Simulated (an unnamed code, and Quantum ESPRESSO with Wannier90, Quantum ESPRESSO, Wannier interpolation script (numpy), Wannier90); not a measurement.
**1T HfTe2 monolayer in the unnamed code and in Quantum ESPRESSO with Wannier90**

The same cell of 1T HfTe2 monolayer goes through two programs. Which numbers are robust?

Method: PBE, plane waves, spinors with spin–orbit coupling; Wannier interpolation, in the unnamed code, and Quantum ESPRESSO with Wannier90.

Most raw output is cut from this account.

### 1. Set-up

The cell holds 3 atoms: 1 Hf and 2 Te. Its edges and angles: a = 4.294 Å, b = 4.294 Å, c = 16.610 Å, α = 90.0°, β = 90.0°, γ = 120.0°. own sheet built from covalent radii, 13 A of vacuum; start for a relaxation. Vacuum lies along c.

 

### 2. Coarse relaxation

The built sheet is only a guess, so atoms and in-plane cell are relaxed first, cheaply: no spin–orbit coupling and a coarse mesh. The height of the cell is held.

The input, input.yaml:

```yaml
crystal:
  lattice:
    - [4.29436, 0.0, 0.0]
    - [-2.14718, 3.719025, 0.0]
    - [0.0, 0.0, 16.61]
  atoms:
    - { symbol: Hf, position: [0.0, 0.0, 0.5] }
    - { symbol: Te, position: [0.33333333, 0.66666667, 0.60873186] }
    - { symbol: Te, position: [0.66666667, 0.33333333, 0.39126814] }
kpoints:
  mp_grid: { grid: [5, 5, 1] }
scf:
  occupations: { method: fermi_dirac, width: 0.05 }
  max_iter: 100
  lower_state_search: "off"
hamiltonian:
  xc: pbe
  pseudopotentials: { kind: paw, paw: { folder: soft_1 } }
relax:
  adjacent_minimum: "off"
  f_tol: 0.05
  max_steps: 40
  cell: { fix: [c, alpha, beta] }
```

The run is started by

```
dft run input.yaml --threads 4 --pin off --max-ram 10240MiB --backend cpu --events-out ev --progress --plain --runs-dir out
```

Elapsed: 4.7 s, on 4 threads of Arm Neoverse V2, shared host; peak memory 0.52 GiB; 15 s of CPU time.

Step by step:

| step | energy less that of the first step (eV) | largest force component (eV/Å) | pressure (GPa) | volume (Å³) |
| --- | --- | --- | --- | --- |
| 1 | 0.0000 | 1.1856 | -2.97 | 265.28 |
| 2 | -0.3255 | 0.4559 | -0.15 | 252.72 |
| 3 | -0.4470 | 0.1067 | -0.32 | 237.62 |
| 4 | -0.4692 | 0.1229 | 0.22 | 219.20 |
| 5 | -0.4825 | 0.0079 | -0.03 | 225.88 |
| 6* | -0.4806 | 0.0072 | -0.03 | 225.88 |

Relaxation steps marked * repeat the geometry before them on a plane-wave basis chosen anew for their cell, so energy and pressure can jump there.

The run keeps the 12 symmetry operations that it works with, so distortions that break them were not tested.

| cell as run | before | after | change |
| --- | --- | --- | --- |
| a (Å) | 4.294 | 3.963 | -7.7 % |
| b (Å) | 4.294 | 3.963 | -7.7 % |

The atoms that moved most (Å, along periodic axes as changes of fractional coordinates times the final cell, across vacuum about the mean position):

| atom | dx | dy | dz | length |
| --- | --- | --- | --- | --- |
| Te2 | 0.000 | 0.000 | -0.023 | 0.023 |
| Te3 | 0.000 | 0.000 | 0.023 | 0.023 |

Final coordinates:

```xyz
3
Lattice="3.9626 0.0000 0.0000 -1.9813 3.4317 0.0000 0.0000 0.0000 16.6100" Properties=species:S:1:pos:R:3
Hf    0.0000    0.0000    8.3050
Te    0.0000    2.2878   10.0880
Te    1.9813    1.1439    6.5220
```

### 3. Relaxation

A finer mesh and a tighter force limit finish the relaxation; a new start also renews the basis for the changed cell.

input.yaml, the sections that differ from step 2:

```yaml
crystal:
  lattice:
    - [3.9626399499, 0.0, 0.0]
    - [-1.9813199749, 3.4317468626, 0.0]
    - [0.0, 0.0, 16.61]
  atoms:
    - { symbol: Hf, position: [0.0, 0.0, 0.5] }
    - { symbol: Te, position: [0.3333333333, 0.6666666667, 0.6073462056] }
    - { symbol: Te, position: [0.6666666667, 0.3333333333, 0.3926537944] }
kpoints:
  mp_grid: { grid: [7, 7, 1] }
relax:
  adjacent_minimum: "off"
  f_tol: 0.01
  max_steps: 60
  cell: { fix: [c, alpha, beta] }
# scf, hamiltonian: as in step 2
```

Elapsed: 3.4 s, on 4 threads; peak memory 0.53 GiB; 12 s of CPU time.

Step by step:

| step | energy less that of the first step (eV) | largest force component (eV/Å) | pressure (GPa) | volume (Å³) |
| --- | --- | --- | --- | --- |
| 1 | 0.0000 | 0.0450 | 0.01 | 225.88 |
| 2 | 0.0006 | 0.1017 | 0.13 | 227.83 |
| 3 | -0.0006 | 0.0074 | 0.02 | 227.07 |
| 4* | -0.0007 | 0.0073 | 0.02 | 227.07 |

Relaxation steps marked * repeat the geometry before them on a plane-wave basis chosen anew for their cell, so energy and pressure can jump there. Relaxation step 2 was tried and not accepted.

The run keeps the 12 symmetry operations that it works with, so distortions that break them were not tested.

| cell as run | before | after | change |
| --- | --- | --- | --- |
| a (Å) | 3.963 | 3.973 | +0.3 % |
| b (Å) | 3.963 | 3.973 | +0.3 % |

The atoms that moved most (Å, along periodic axes as changes of fractional coordinates times the final cell, across vacuum about the mean position):

| atom | dx | dy | dz | length |
| --- | --- | --- | --- | --- |
| Te2 | 0.000 | 0.000 | -0.010 | 0.010 |
| Te3 | 0.000 | 0.000 | 0.010 | 0.010 |

Final coordinates:

```xyz
3
Lattice="3.9731 0.0000 0.0000 -1.9866 3.4408 0.0000 0.0000 0.0000 16.6100" Properties=species:S:1:pos:R:3
Hf    0.0000    0.0000    8.3050
Te    0.0000    2.2939   10.0779
Te    1.9866    1.1469    6.5321
```

### 4. SCF on spinors, the unnamed code

A spin Hall current needs spin–orbit coupling here, so the states are spinors from the start. The run fixes the density and the energy scale for the windows of the Wannier step. A path through the zone is solved too, as a test for the model.

The input, input.yaml:

```yaml
crystal:
  lattice:
    - [3.9731244942, 0.0, 0.0]
    - [-1.9865622471, 3.4408267444, 0.0]
    - [0.0, 0.0, 16.61]
  atoms:
    - { symbol: Hf, position: [0.0, 0.0, 0.5] }
    - { symbol: Te, position: [0.3333333333, 0.6666666667, 0.6067393096] }
    - { symbol: Te, position: [0.6666666667, 0.3333333333, 0.3932606904] }
kpoints:
  mp_grid: { grid: [6, 6, 1] }
  band_path:
    path:
      - [0.0, 0.0, 0.0]
      - [0.5, 0.0, 0.0]
      - [0.3333333333, 0.3333333333, 0.0]
      - [0.0, 0.0, 0.0]
    npoints: 15
scf:
  occupations: { method: fermi_dirac, width: 0.05 }
  n_extra_bands: 14
  max_iter: 120
  lower_state_search: "off"
hamiltonian:
  xc: pbe
  pseudopotentials: { kind: paw_fr, paw: { folder: soft_1 } }
magnetization:
  noncollinear: true
  spin_orbit: true
output:
  write_bands: true
  eigenvalues: true
checkpoint:
  write: ck
```

Wall time 30 s (4 threads); peak memory 1.4 GiB; 2 min of CPU time.

Numbers from this step:

```
Fermi energy : 1.491 eV
```

The run, held to time reversal, converged; its Fermi energy lies at 1.49 eV on this program's zero.

### 5. Topological invariants

The run restarts from the converged density, follows the filled states over planes of the zone, and reads parities where the symmetry of the state allows it.

input.yaml, the sections that differ from step 4:

```yaml
kpoints:
  mp_grid: { grid: [6, 6, 1] }
checkpoint:
  read: ck
output:
  topological_invariants: true
# crystal, scf, hamiltonian, magnetization: as in step 4
```

It took 30 s on 4 threads; peak memory 1.3 GiB; 1.8 min of CPU time.

Planes of the zone:

| normal | place | result |
| --- | --- | --- |
| b3 | centre | ν = 0 |

Odd-parity filled bands at the time-reversal-invariant points:

| k | odd bands |
| --- | --- |
| (0.0, 0.0, 0.0) | 38 |
| (0.0, 0.5, 0.0) | 38 |
| (0.5, 0.0, 0.0) | 38 |
| (0.5, 0.5, 0.0) | 38 |

The Z₂ index is 0: no edge states are protected by time reversal. But these bands overlap the next ones in energy by 0.67 eV, so the system conducts: the index belongs to the lowest 58 bands, and no quantised response follows.

### 6. Overlaps and projections

Hall sums need up to millions of k-points, far too many to solve directly. Wannier functions carry the Hamiltonian from a coarse mesh to any point. States in the frozen window are kept exactly on the mesh, and the wide outer window gives the s and p orbitals states to project on.

Trial orbitals: Hf 6s, Hf 5d and Te 5p (24 spinor functions). The windows are counted from the Fermi energy of the run before: outer to 10.3 eV above it, frozen to 3.0 eV.

Changes to input.yaml since step 5:

```diff
@@ -25,2 +25,18 @@
 output:
-  topological_invariants: true
+  wannier:
+    kmesh: [4, 4, 1]
+    projections:
+      - { species: Hf, l: s, shell: 6 }
+      - { species: Hf, l: d, shell: 5 }
+      - { species: Te, l: p, shell: 5 }
+    seedname: w
+    disentanglement:
+      window: [-3.67, 11.77]
+      frozen_window: [-3.67, 4.49]
+      conv_tol: 1.0e-07
+      mix: 1.0
+    minimise: true
+    stability_check: false
+    conv_tol: 1.0e-05
+    max_iter: 1500
+    write_tb: true
```

Run time: 40 s. Hardware: 4 threads; peak memory 1.4 GiB.

Read from the output:

```yaml
gauge_invariant_spread: 54.67 Å²
total_spread: 59.06 Å²
line_searches_of_the_spread: 502
subspace_iterations: 28
```

The run warns that some states missed the solver's threshold; the test on the path below shows whether that reached the model.

### 7. Berry-phase sums

Now the model is summed over the zone. Several meshes show the convergence; the finer ones use the symmetry of the state to skip equivalent points.

A script picks the subspace from the projections, lowers the spread by a short descent, and takes spin and orbital operators from the orthonormalised projections. Pairs of states closer than 0.02 eV are damped in the spin and orbital sums (the key broadening serves the optics alone). Meshes are rounded to multiples of the Wannier mesh, and the results are averaged over the point group, which imposes its zeros and equalities. The tops of the windows are set anew from the energies on the Wannier mesh. The cell holds 16.6 Å along the normal, vacuum included. Logs give S/cm of that cell; tables and results give the sheet's conductance, and components with a current or field along the normal have no meaning.

The input, berry.in:

```
seed = w
model = projections
fermi_energy = 1.49149
temperature = 100
threads = 4
electrons = 12
meshes = 48 48 1  100 100 1  152 152 1
reduce_mesh = true
outer_window = -3.67 11.53
frozen_window = -3.67 4.49
subspace_iterations = 15
spread_steps = 150
start = atomic
broadening = 0.05
bands_file = bands.tsv
path = 0 0 0  0.5 0 0  0.33333333 0.33333333 -0  0 0 0
check_window = 1.5
```

The run is started by

```
python berry.py berry.in
```

Wall time 3.1 s (4 threads); peak memory 0.15 GiB; 7.4 s of CPU time.

Counting electrons on the dense mesh moves the Fermi energy by +56 meV from the typed one; the mesh and smearing of the self-consistent run and the miss of the model all enter. All sums of the script use the moved value.

The model follows the run's bands within 1.5 eV of the Fermi energy to 18 meV r.m.s. and 107 meV at worst, inside the 50 and 400 meV that were set as limits.

On the meshes from coarse to fine the spin Hall component z:xy at 100 K reads 0.031, 0.044 and 0.039 (hbar/e) e²/h. The value is small, and the last step changes it by about 0.005.

T = 100 K, mesh [152, 152, 1]. Spin Hall conductivity, z:xy against shift of the Fermi energy, zero at the neutral filling:

shift of the Fermi energy (eV), spin Hall conductivity, z:xy ((hbar/e) e²/h) and a bar from the least value:
```
    -1.50      0.242 #######################
    -1.40      0.306 #########################
    -1.35      0.314 #########################
    -1.25      0.322 ##########################
    -1.20      0.323 ##########################
    -1.10      0.317 #########################
    -1.00      0.362 ###########################
    -0.95      0.384 ############################
    -0.85      0.424 #############################
    -0.75      0.450 ##############################
    -0.70      0.456 ##############################
    -0.60      0.453 ##############################
    -0.55      0.442 ##############################
    -0.45      0.415 #############################
    -0.35      0.379 ###########################
    -0.30      0.352 ###########################
    -0.20      0.284 ########################
    -0.10      0.187 #####################
    -0.05      0.121 ###################
     0.00      0.039 ################
     0.05     -0.027 ##############
     0.10     -0.085 ############
     0.20     -0.181 #########
     0.30     -0.247 #######
     0.35     -0.266 ######
     0.45     -0.280 ######
     0.55     -0.241 #######
     0.60     -0.162 ##########
     0.70     -0.129 ###########
     0.75     -0.223 ########
     0.85     -0.463 
     0.95     -0.424 #
     1.00     -0.372 ###
     1.10     -0.329 ####
     1.20     -0.332 ####
     1.25     -0.316 #####
     1.35     -0.254 #######
     1.40     -0.220 ########
     1.50     -0.048 ##############
```

### 8. SCF on spinors, Quantum ESPRESSO

The second program starts from the same cell.

The input, scf.in:

```
&control
  calculation = 'scf', prefix = 'w', outdir = './tmp', pseudo_dir = './pseudo'
/
&system
  ibrav = 0, nat = 3, ntyp = 2
  ecutwfc = 68
  occupations = 'smearing', smearing = 'fd', degauss = 0.003675
  nbnd = 59
  noncolin = .true., lspinorb = .true.
/
&electrons
  conv_thr = 1e-09, mixing_beta = 0.4, mixing_mode = 'plain', electron_maxstep = 100
/
CELL_PARAMETERS angstrom
 3.97312449 -0.00000000 0.00000000
 -1.98656225 3.44082674 -0.00000000
 0.00000000 -0.00000000 16.61000000
ATOMIC_SPECIES
 Hf 1.0 Hf.upf
 Te 1.0 Te.upf
ATOMIC_POSITIONS crystal
 Hf 0.00000000 -0.00000000 0.50000000
 Te 0.33333333 0.66666667 0.60673931
 Te 0.66666667 0.33333333 0.39326069
K_POINTS automatic
 6 6 1 0 0 0
```

The run is started by

```
OMP_NUM_THREADS=1 mpirun -n 4 pw.x -nk 4 -in scf.in > scf.out
```

Read from the output:

```
Fermi energy : 1.232 eV
```

The run, held to time reversal, converged; its Fermi energy lies at 1.23 eV on this program's zero.

### 9. Non-self-consistent run

This interface needs every point of a uniform mesh, without symmetry, and many empty states for the outer window.

The input, nscf.in:

```
&control
  calculation = 'nscf', prefix = 'w', outdir = './tmp', pseudo_dir = './pseudo', verbosity = 'low'
/
&system
  ibrav = 0, nat = 3, ntyp = 2
  ecutwfc = 68
  occupations = 'smearing', smearing = 'fd', degauss = 0.003675
  nbnd = 122
  noncolin = .true., lspinorb = .true.
  nosym = .true., noinv = .true.
/
&electrons
  conv_thr = 1e-09, mixing_beta = 0.4, mixing_mode = 'plain', electron_maxstep = 100, diago_full_acc = .true.
/
CELL_PARAMETERS angstrom
 3.97312449 -0.00000000 0.00000000
 -1.98656225 3.44082674 -0.00000000
 0.00000000 -0.00000000 16.61000000
ATOMIC_SPECIES
 Hf 1.0 Hf.upf
 Te 1.0 Te.upf
ATOMIC_POSITIONS crystal
 Hf 0.00000000 -0.00000000 0.50000000
 Te 0.33333333 0.66666667 0.60673931
 Te 0.66666667 0.33333333 0.39326069
K_POINTS crystal
16
 0.0000000000 0.0000000000 0.0000000000 0.06250000
 0.0000000000 0.2500000000 0.0000000000 0.06250000
 0.0000000000 0.5000000000 0.0000000000 0.06250000
 ... (the rest of the uniform mesh)
```

The run is started by

```
OMP_NUM_THREADS=1 mpirun -n 4 pw.x -nk 4 -in nscf.in > nscf.out
```

### 10. Overlaps, projections and spin matrices

Overlaps between neighbouring points give spreads and the position operator; the spin matrices serve the spin current.

The input, pw2wan.in:

```
&inputpp
  outdir = './tmp', prefix = 'w', seedname = 'w'
  write_mmn = .true., write_amn = .true., write_spn = .true., spn_formatted = .true.
/
```

The run is started by

```
OMP_NUM_THREADS=1 mpirun -n 4 pw2wannier90.x -in pw2wan.in > pw2wannier90.out
```

### 11. Wannier90

The subspace is chosen for smoothness across the zone with the frozen states kept; with no localisation steps the functions are the projections of the trial orbitals on that subspace.

The input, w.win:

```
num_wann = 28
num_bands = 94
exclude_bands = 1-28
dis_win_max = 18.11
dis_froz_max = 4.23
dis_num_iter = 100
dis_conv_tol = 1e-7
dis_mix_ratio = 0.8
num_iter = 0
conv_tol = 1e-6
conv_window = 4
num_print_cycles = 50
guiding_centres = true
spinors = true
spn_formatted = true
write_u_matrices = true
begin projections
f=0.000000,-0.000000,0.500000:s;d
f=0.333333,0.666667,0.606739:s;p
f=0.666667,0.333333,0.393261:s;p
end projections
begin unit_cell_cart
ang
 3.97312449 -0.00000000 0.00000000
 -1.98656225 3.44082674 -0.00000000
 0.00000000 -0.00000000 16.61000000
end unit_cell_cart
begin atoms_frac
Hf 0.00000000 -0.00000000 0.50000000
Te 0.33333333 0.66666667 0.60673931
Te 0.66666667 0.33333333 0.39326069
end atoms_frac
mp_grid = 4 4 1
begin kpoints
 0.0000000000 0.0000000000 0.0000000000
 0.0000000000 0.2500000000 0.0000000000
 0.0000000000 0.5000000000 0.0000000000
 ... (the rest of the uniform mesh)
end kpoints
```

The run is started by

```
OMP_NUM_THREADS=1 mpirun -n 4 wannier90.x w > wannier90.out
```

This step gave:

```
gauge-invariant spread : 44.35 Å²
diagonal spread        : 0.08219 Å²
off-diagonal spread    : 14.10 Å²
total spread           : 58.53 Å²
```

Interpolated by postw90 (geninterp) along a path through the zone, the model misses the run's bands near the Fermi energy by 22 meV r.m.s. (94 meV at most).

### 12. Interpolation on dense meshes

The same sums are made on Wannier90's model.

A script takes Wannier90's subspace and gauge as they are, with no iterations of its own, and reads the exact spin matrices. Pairs of states closer than 0.02 eV are damped in the spin and orbital sums (the key broadening serves the optics alone). Meshes are rounded to multiples of the Wannier mesh, and the results are averaged over the point group, which imposes its zeros and equalities. The cell holds 16.6 Å along the normal, vacuum included. Logs give S/cm of that cell; tables and results give the sheet's conductance, and components with a current or field along the normal have no meaning.

The input, berry.in:

```
seed = w
model = wannier90
reduce_mesh = true
fermi_energy = 1.23181
temperature = 100
threads = 4
electrons = 16
meshes = 48 48 1  100 100 1  152 152 1
outer_window = -10.91 18.11
frozen_window = -10.91 4.23
broadening = 0.2
filled_bands = 16
```

The run is started by

```
python berry.py berry.in
```

It took 3.2 s on 4 threads; peak memory 0.15 GiB; 9.1 s of CPU time.

Counting electrons on the dense mesh moves the Fermi energy by +62 meV from the typed one; the mesh and smearing of the self-consistent run and the miss of the model all enter. All sums of the script use the moved value.

The model follows the run's bands within 1.5 eV of the Fermi energy to 22 meV r.m.s. and 94 meV at worst, inside the 50 and 400 meV that were set as limits.

On the meshes from coarse to fine the spin Hall component z:xy at 100 K reads 0.015, 0.028 and 0.024 (hbar/e) e²/h. The value is small, and the last step changes it by about 0.003.

The flow of the hybrid Wannier centres of the lowest 16 bands gives Z₂ = 0; the Fermi energy cuts bands, so no quantised response follows.

### 13. Side by side

Potentials: PAW in the unnamed code, norm-conserving in Quantum ESPRESSO. Cutoffs 420 and 925.2 eV, self-consistent meshes 6×6×1 and 6×6×1, smearing 0.05 and 0.05 eV.

| quantity | unnamed code | Quantum ESPRESSO |
| --- | --- | --- |
| spin Hall conductivity ((hbar/e) e²/h) | 0.039 | 0.024 |
| miss along the path near the Fermi energy, r.m.s. (eV) | 0.01787 | 0.0219 |

The runs together. The spin Hall conductivity by shift of the Fermi energy, zero at the neutral filling; values in (hbar/e) e²/h:

| shift of the Fermi energy (eV) | unnamed code | Quantum ESPRESSO |
| --- | --- | --- |
| -1.50 | 0.242 | 0.206 |
| -1.40 | 0.306 | 0.265 |
| -1.30 | 0.321 | 0.288 |
| -1.20 | 0.323 | 0.304 |
| -1.10 | 0.317 | 0.311 |
| -1.00 | 0.362 | 0.348 |
| -0.90 | 0.404 | 0.382 |
| -0.80 | 0.438 | 0.425 |
| -0.65 | 0.457 | 0.465 |
| -0.55 | 0.442 | 0.466 |
| -0.45 | 0.415 | 0.447 |
| -0.35 | 0.379 | 0.405 |
| -0.25 | 0.321 | 0.335 |
| -0.15 | 0.24 | 0.238 |
| -0.05 | 0.121 | 0.101 |
| 0.00 | 0.039 | 0.024 |
| 0.05 | -0.027 | -0.039 |
| 0.15 | -0.137 | -0.145 |
| 0.25 | -0.219 | -0.22 |
| 0.35 | -0.266 | -0.26 |
| 0.45 | -0.28 | -0.264 |
| 0.55 | -0.241 | -0.195 |
| 0.65 | -0.121 | -0.108 |
| 0.80 | -0.332 | -0.334 |
| 0.90 | -0.499 | -0.505 |
| 1.00 | -0.372 | -0.391 |
| 1.10 | -0.329 | -0.351 |
| 1.20 | -0.332 | -0.356 |
| 1.30 | -0.289 | -0.317 |
| 1.40 | -0.22 | -0.251 |
| 1.50 | -0.048 | -0.063 |

### 14. Outcome

| Property | Result |
| --- | --- |
| spin Hall conductivity, the unnamed code | 0.039 (hbar/e) e²/h |
| spin Hall conductivity, Quantum ESPRESSO | 0.024 (hbar/e) e²/h |
| Z₂ index of the sheet | 0 |

**Reading.** At the Fermi energy the spin Hall values are small in both programs, 0.039 and 0.024. The flow of the hybrid Wannier centres of the lowest 16 bands gives Z₂ = 0; the Fermi energy cuts bands, so no quantised response follows. Over the scan the two curves (z:xy) lie furthest apart at a shift of 0.60 eV (-0.162 against -0.11), which is 10 % of the larger curve's peak. Both models are summed by one script on like meshes, so this tests the states and the Wannier functions, not the sum. The spin operators differ too: projected for the unnamed code, exact for Quantum ESPRESSO. Only the intrinsic part is computed; wherever there are carriers, scattering adds side-jump and skew parts of either sign.

[Logs and program files are shortened in this print: banners, set-up blocks, solver, clock and traceback lines can be left out without a mark of their own.]

[Logs are printed without paths, hosts, clocks, repeated set-up lines and the standing remarks that a program may print on its own settings, such as how far it seeks lower states.]

[Hosts, paths, dates, database ids (printed as entryN), source tags and the programs' standing remarks are cut or masked in the printed files.]

[Where a cell is said to come from a database of computed structures, the database is the Materials Project.]

[Lattice constants of own cells that a recipe calls measured were typed without a cited source.]

[This study's Quantum ESPRESSO runs used version 7.5.]
